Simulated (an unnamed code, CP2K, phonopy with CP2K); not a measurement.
# KBaH3 (Pm-3m): zone-centre modes from displaced atoms, part 2 of 3

Aim: the zone-centre modes of KBaH3 (Pm-3m) from the forces on displaced atoms, in more than one program.

unnamed code; DFT LDA, scalar-relativistic, plane waves, PAW (first level; the others are named where they enter).

So far. Step 4 (Relaxation): Little changed from the start: no atom moved by 0.005 Å and no cell edge by 0.1 %. Step 5 (Tight relaxation): The pressure is down to 0.003 GPa, small enough for phonons. The relaxed cell has a = 5.008 Å (conventional setting).

The structure was built from a prototype and need not be the compound's stable phase.

### Step 6. Reference phonons by linear response

Linear response needs no supercell and no finite shift, so it serves as the reference. The response to a field is asked too, for the Born charges and infrared strengths.

Input file input.yaml:

```yaml
crystal:
  lattice:
    - [5.0084230309, 0.0, 0.0]
    - [0.0, 5.0084230309, 0.0]
    - [0.0, 0.0, 5.0084230309]
  atoms:
    - { symbol: K, position: [0.0, 0.0, 0.0] }
    - { symbol: Ba, position: [0.5, 0.5, 0.5] }
    - { symbol: H, position: [0.5, 0.5, 0.0] }
    - { symbol: H, position: [0.5, 0.0, 0.5] }
    - { symbol: H, position: [0.0, 0.5, 0.5] }
kpoints:
  mp_grid: { grid: [6, 6, 6] }
hamiltonian:
  xc: lda
scf:
  occupations: { method: fixed }
output:
  eigenvalues: true
phonons:
  method: dfpt
  dielectric: true
  rigid_motions: translations
```

The run is started by

```sh
$ dft run input.yaml --threads 2 --pin off --max-ram 5120MiB --backend cpu --events-out ev --progress --plain --runs-dir out
```

Numbers of over 12 decimals in the logs are rounded to 6 here.

Output:

```text
[...]
Crystal: 5 atoms, lattice volume = 125.633 Å³
Basis set: ecut = 420 eV, 2517 PW (Γ), exchange–correlation on 72×72×72 points (8 copies of the dense FFT grid, shifted against one another)
Bands: 16, of which v1, the nominal top of the filled ones, is band 11 counted from 1 (10 counted from 0)
Symmetry: 48 space group operations
k-points: 80 of 216 (irreducible under 2 space group operations, time reversal used)
[...]
SCF iter   1: F=—  HF=-7323.610719 eV  |F-HF|=—  |Δ(HF+E_count)|=         —  Δρ=8.58e-3  dr2=8.87e-2  ethr=1.77e-3  ⟨swp⟩=5.0  Hψ=6357  notcnv=0  defer=197
[...]
SCF iter   8: F=-7323.574360 eV  HF=-7323.574360 eV  |F-HF|=3.64e-12  |Δ(HF+E_count)|=  7.00e-11  Δρ=9.13e-8  dr2=7.86e-12  ethr=1.00e-12  ⟨swp⟩=12.8  Hψ=10501  notcnv=0
SCF 1 converged in 8 iterations: F = -7323.574360 eV  dr2 = 7.86e-12
[...]
DFPT response loops at Γ: preconditioner auto → Resta (q_TF=auto, 2.041 Å⁻¹)  ε∞=6.3 (no band partly filled); β = 1.00, the filter's whole step (`scf.mixing.beta` (0.50) is not read by the response loops at its default; to damp them type it under 1.00, their step now; it binds the ground state too); Broyden in place of MSR1
── the response to a field inside a basis, on 6×6×6 k-points: an SCF that follows is theirs, and a resumed run solves both again ──
Bands: 12, of which v1, the nominal top of the filled ones, is band 11 counted from 1 (10 counted from 0)
k-points: 10 of 216
[...]
Eigensolver: Dense (10 Hₖ)
SCF iter   1: F=—  HF=-7323.573670 eV  |F-HF|=—  |Δ(HF+E_count)|=         —  Δρ=1.63e-4  dr2=6.41e-6  ethr=1.00e-1
[...]
SCF iter   3: F=-7323.573673 eV  HF=-7323.573673 eV  |F-HF|=6.91e-9  |Δ(HF+E_count)|=   9.84e-7  Δρ=5.35e-6  dr2=1.16e-8  ethr=6.99e-9
SCF 1 converged in 3 iterations: F = -7323.573673 eV  dr2 = 1.16e-8
DFPT response loops at Γ: preconditioner auto → none (the input reference at scf.mixing.eps_inf says where Resta's filter doesn't serve); β = 0.50; Broyden in place of MSR1
SCF converged after 8 iterations
Free energy (F): -7323.574360 eV
[...]
Internal energy: -7323.574360 eV  (E = F + TS)
E sigma→0 (E₀):  -7323.574360 eV
Fermi energy:    2.083524 eV
[...]
--- Band table (eV; the first three rows and the last of 80) ---
  k-point 0: bands = [... 7 lower, -9.1056, -0.5664, 0.6956, 0.6956, 7.1252, 7.1252, 7.1252, 7.5194, ... 1 higher]
  k-point 1: bands = [... 7 lower, -9.1043, -0.3862, 0.7291, 0.8787, 6.5524, 6.7787, 6.7787, 7.2226, ... 1 higher]
  k-point 2: bands = [... 7 lower, -9.1017, -0.0407, 0.7991, 1.3303, 5.8340, 6.3224, 6.3224, 6.7952, ... 1 higher]
  k-point 79: bands = [... 7 lower, -9.2936, 2.0835, 2.0835, 2.0835, 4.4562, 4.4562, 4.4562, 7.1944, ... 1 higher]
--- Phonons (Γ-DFPT): 4 representative perturbations + reference, on 80 of 216 k-points (Σ response iterations 14) ---
  k mesh reduced under 2 symmetry operations, with k and −k counted as one. Each operation leaves every solved perturbation unchanged. A smaller set is not considered because the run solves the response to a homogeneous field
  ASR residual: 7.309e-5 → 0.000e0 eV/Å²; symmetrization residual: 5.648e-7 eV/Å²
  ASR residual per site (eV/Å²): 1.68e-5 7.31e-5 3.02e-5 3.02e-5 3.02e-5
  Γ frequencies (cm⁻¹): -420.17 -420.17 -420.17 -337.20 -337.20 -337.20 0.00 0.00 0.00 91.82 91.82 91.82 1082.35 1082.35 1082.35
  ε∞ (high-frequency dielectric tensor):
        3.478749     0.000000     0.000000
        0.000000     3.478749     0.000000
        0.000000     0.000000     3.478749
  softest optical mode at Γ: -420.17 cm⁻¹; the repairs (sum rule, projections) moved no ω² at Γ by more than (3.23 cm⁻¹)²
  Born effective charges Z* (e; rows j = field, columns β = displacement):
    site 0:
         1.25744    0.00000    0.00000
        -0.00000    1.25744    0.00000
        -0.00000   -0.00000    1.25744
    site 1:
         1.94218    0.00000    0.00000
        -0.00000    1.94218    0.00000
        -0.00000   -0.00000    1.94218
    site 2:
        -1.00855   -0.00000    0.00000
         0.00000   -1.00855    0.00000
         0.00000   -0.00000   -1.18252
    site 3:
        -1.00855   -0.00000    0.00000
         0.00000   -1.18252    0.00000
        -0.00000    0.00000   -1.00855
    site 4:
        -1.18252   -0.00000    0.00000
         0.00000   -1.00855    0.00000
        -0.00000   -0.00000   -1.00855
  Z* charge neutrality: 5.591e-4 e pre-enforcement
  solved inside a basis spanned on kpoints, on 6×6×6 k-points, its susceptibility summed on 10×10×10: ε∞ is read to err by 8.6e-3, Z* by 1.1e-2 e (field_mesh: kpoints solves on kpoints); Z* is corrected for what the basis lacks
  optical modes at Γ without the LO–TO term, one row a degenerate level:
      ω (cm⁻¹)  modes    IR ((D/Å)²/amu)
       -420.17      3             0.0000
       -337.20      3           145.0891
         91.82      3             2.4951
       1082.35      3            92.8147
  optical modes at Γ + LO–TO along q̂ = [1.0000, 0.0000, 0.0000]:
      ω (cm⁻¹)  modes    IR ((D/Å)²/amu)
       -420.17      3             0.0000
       -337.20      2            96.7261
         61.75      1             0.9871
         91.82      2             1.6634
        318.38      1            35.9213
       1082.35      2            61.8765
       1162.79      1            43.2246
  optical modes at Γ + LO–TO along q̂ = [0.0000, 1.0000, 0.0000]:
      ω (cm⁻¹)  modes    IR ((D/Å)²/amu)
       -420.17      3             0.0000
       -337.20      2            96.7261
         61.75      1             0.9871
         91.82      2             1.6634
        318.38      1            35.9213
       1082.35      2            61.8765
       1162.79      1            43.2246
  optical modes at Γ + LO–TO along q̂ = [0.0000, 0.0000, 1.0000]:
      ω (cm⁻¹)  modes    IR ((D/Å)²/amu)
       -420.17      3             0.0000
       -337.20      2            96.7261
         61.75      1             0.9871
         91.82      2             1.6634
        318.38      1            35.9213
       1082.35      2            61.8765
       1162.79      1            43.2246
```

It took 48 s on 2 threads of Arm Neoverse V2, shared host; peak memory 0.97 GiB.

Worked out from the results:

| Property | Result |
| --- | --- |
| sum-rule residual before enforcement | 7.31e-5 eV/Å² |
| miss of the charge sum rule | 5.59e-4 e |
| estimated error of the dielectric tensor | 0.008637 |
| estimated error of the Born charges | 0.01122 e |
| highest optical zone-centre mode (no LO-TO term) | 1082 cm⁻¹ |
| lowest optical zone-centre mode | -420.2 cm⁻¹ |
| mean high-frequency dielectric constant | 3.479 |
| largest Born charge in size (third of the trace) | 1.942 e |
| highest mode moved by the LO-TO term | 1163 cm⁻¹ |

No LO-TO term; unit eigenvectors of the mass-weighted matrix. The modes at Γ (shares of kinetic energy by element, %) (negative means imaginary):

```tsv
mode	frequency (cm⁻¹)	symmetry	K %	Ba %	H %
1	-420.2	T2u	0	0	100
2	-420.2	T2u	0	0	100
3	-420.2	T2u	0	0	100
4	-337.2	T1u	6	0	94
5	-337.2	T1u	6	0	94
6	-337.2	T1u	6	0	94
7	0.0	T1u	22	77	2
8	0.0	T1u	22	77	2
9	0.0	T1u	22	77	2
10	91.8	T1u	72	23	5
11	91.8	T1u	72	23	5
12	91.8	T1u	72	23	5
13	1082.3	T1u	0	1	99
14	1082.3	T1u	0	1	99
15	1082.3	T1u	0	1	99
```

Displacements in mode 2 (-420.2 cm⁻¹), the largest set to 1:
```
K1   0.00  0.00  0.00
Ba2  0.00  0.00  0.00
H3   0.00  0.82  0.00
H4   0.00  0.00  1.00
H5   0.00 -0.82 -1.00
```

Displacements in mode 15 (1082.3 cm⁻¹), the largest set to 1:
```
K1   0.00  0.00  0.00
Ba2  0.00 -0.01  0.00
H3   0.00 -0.01  0.00
H4   0.00  1.00  0.00
H5   0.00 -0.01  0.00
```

Transverse modes; imaginary modes left out. Infrared lines, with heights relative to the strongest:

```tsv
position (cm⁻¹)	label	IR intensity ((D/Å)²/amu), degenerate modes summed, relative
92	T1u	2.7
1082	T1u	100
```

The lowest optical mode at Γ is imaginary, 420i cm⁻¹.

### Step 7. Displaced cells, CP2K GFN1-xTB

At the zone centre all cells move alike, so single atoms of the unit cell are moved, by 0.03 Å along the few directions that symmetry leaves unlike. Extended tight binding keeps a minimal basis and fitted matrix elements, to save cost against DFT; its parameters were fitted to molecules.

This step: GFN1-xTB tight binding, periodic (CP2K 2026.2).

Input file forces.py:

```python
import os
import numpy as np
from ase.io import read, write
from ase.calculators.cp2k import CP2K
from glob import glob

INP = '''&FORCE_EVAL
 &DFT
  &QS
   METHOD xTB
   EPS_DEFAULT 1E-12
   &XTB
    GFN_TYPE 1
    DO_EWALD T
    CHECK_ATOMIC_CHARGES F
   &END
  &END
  &POISSON
   &EWALD
    EWALD_TYPE SPME
    ALPHA 1.0
    GMAX 75
   &END
  &END
  &KPOINTS
   SCHEME MONKHORST-PACK 6 6 6
   GAMMA_CENTERED T
  &END
  &SCF
   EPS_SCF 1E-6
   SCF_GUESS ATOMIC
   ADDED_MOS 10
   &DIAGONALIZATION
   &END
   &MIXING
    METHOD BROYDEN_MIXING
    ALPHA 0.2
    NBUFFER 10
   &END
   &SMEAR
    METHOD FERMI_DIRAC
    ELECTRONIC_TEMPERATURE 300
   &END
  &END
 &END
&END'''

def calculator(label):
    return CP2K(command='mpirun -n 2 cp2k.psmp -s', label=label, xc=None, basis_set=None, basis_set_file=None, potential_file=None,
                pseudo_potential=None, cutoff=None, max_scf=200, poisson_solver=None, stress_tensor=False, print_level='MEDIUM', inp=INP)

forces = []
for name in sorted(glob('POSCAR-*')):
    atoms = read(name, format='vasp')
    atoms.calc = calculator(name.replace('POSCAR', 'disp'))
    forces.append(atoms.get_forces())
    print(name, 'energy', round(atoms.get_potential_energy(), 6), 'eV  largest force', round(float(abs(forces[-1]).max()), 5), 'eV/A', flush=True)
    atoms.calc.close()
np.save('forces.npy', np.array(forces))
```

Input file POSCAR:

```
K  Ba H 
 1.0000000000000000
     5.0084230309479230    0.0000000000000000   -0.0000000000000000
     0.0000000000000000    5.0084230309479230    0.0000000000000000
    -0.0000000000000000    0.0000000000000000    5.0084230309479230
 K   Ba  H  
   1   1   3
Direct
 -0.0000000000000000 -0.0000000000000000 -0.0000000000000000
  0.5000000000000000  0.5000000000000000  0.5000000000000000
  0.5000000000000000  0.5000000000000000  0.0000000000000000
  0.5000000000000000  0.0000000000000000  0.5000000000000000
  0.0000000000000000  0.5000000000000000  0.5000000000000000
```

Input file displace.py:

```python
import phonopy
from phonopy.interface.calculator import read_crystal_structure, write_supercells_with_displacements

cell, info = read_crystal_structure('POSCAR', interface_mode='vasp')
ph = phonopy.Phonopy(cell, supercell_matrix=[1, 1, 1], primitive_matrix='P')
ph.generate_displacements(distance=0.03)
write_supercells_with_displacements('vasp', ph.supercell, ph.supercells_with_displacements)
ph.save('phonopy_disp.yaml')
print(len(ph.supercells_with_displacements), 'displaced supercells of', len(ph.supercell), 'atoms')
```

The run is started by

```sh
$ python displace.py
$ python forces.py
```

Output:

```text
POSCAR-001 energy -73.027606 eV  largest force 0.00594 eV/A
POSCAR-002 energy -73.026177 eV  largest force 0.07307 eV/A
POSCAR-003 energy -73.026872 eV  largest force 0.05215 eV/A
```

The largest force components lie between 0.0059 and 0.073 eV/Å.

[end of part 2 of 3]

[Host names and launcher messages were left out of these logs when they were recorded.]

[Logs are printed without paths, hosts, clocks, repeated set-up lines and the standing remarks that a program may print on its own settings, such as how far it seeks lower states.]

[Hosts, paths, dates, database ids (printed as entryN), source tags and the programs' standing remarks are cut or masked in the printed files.]
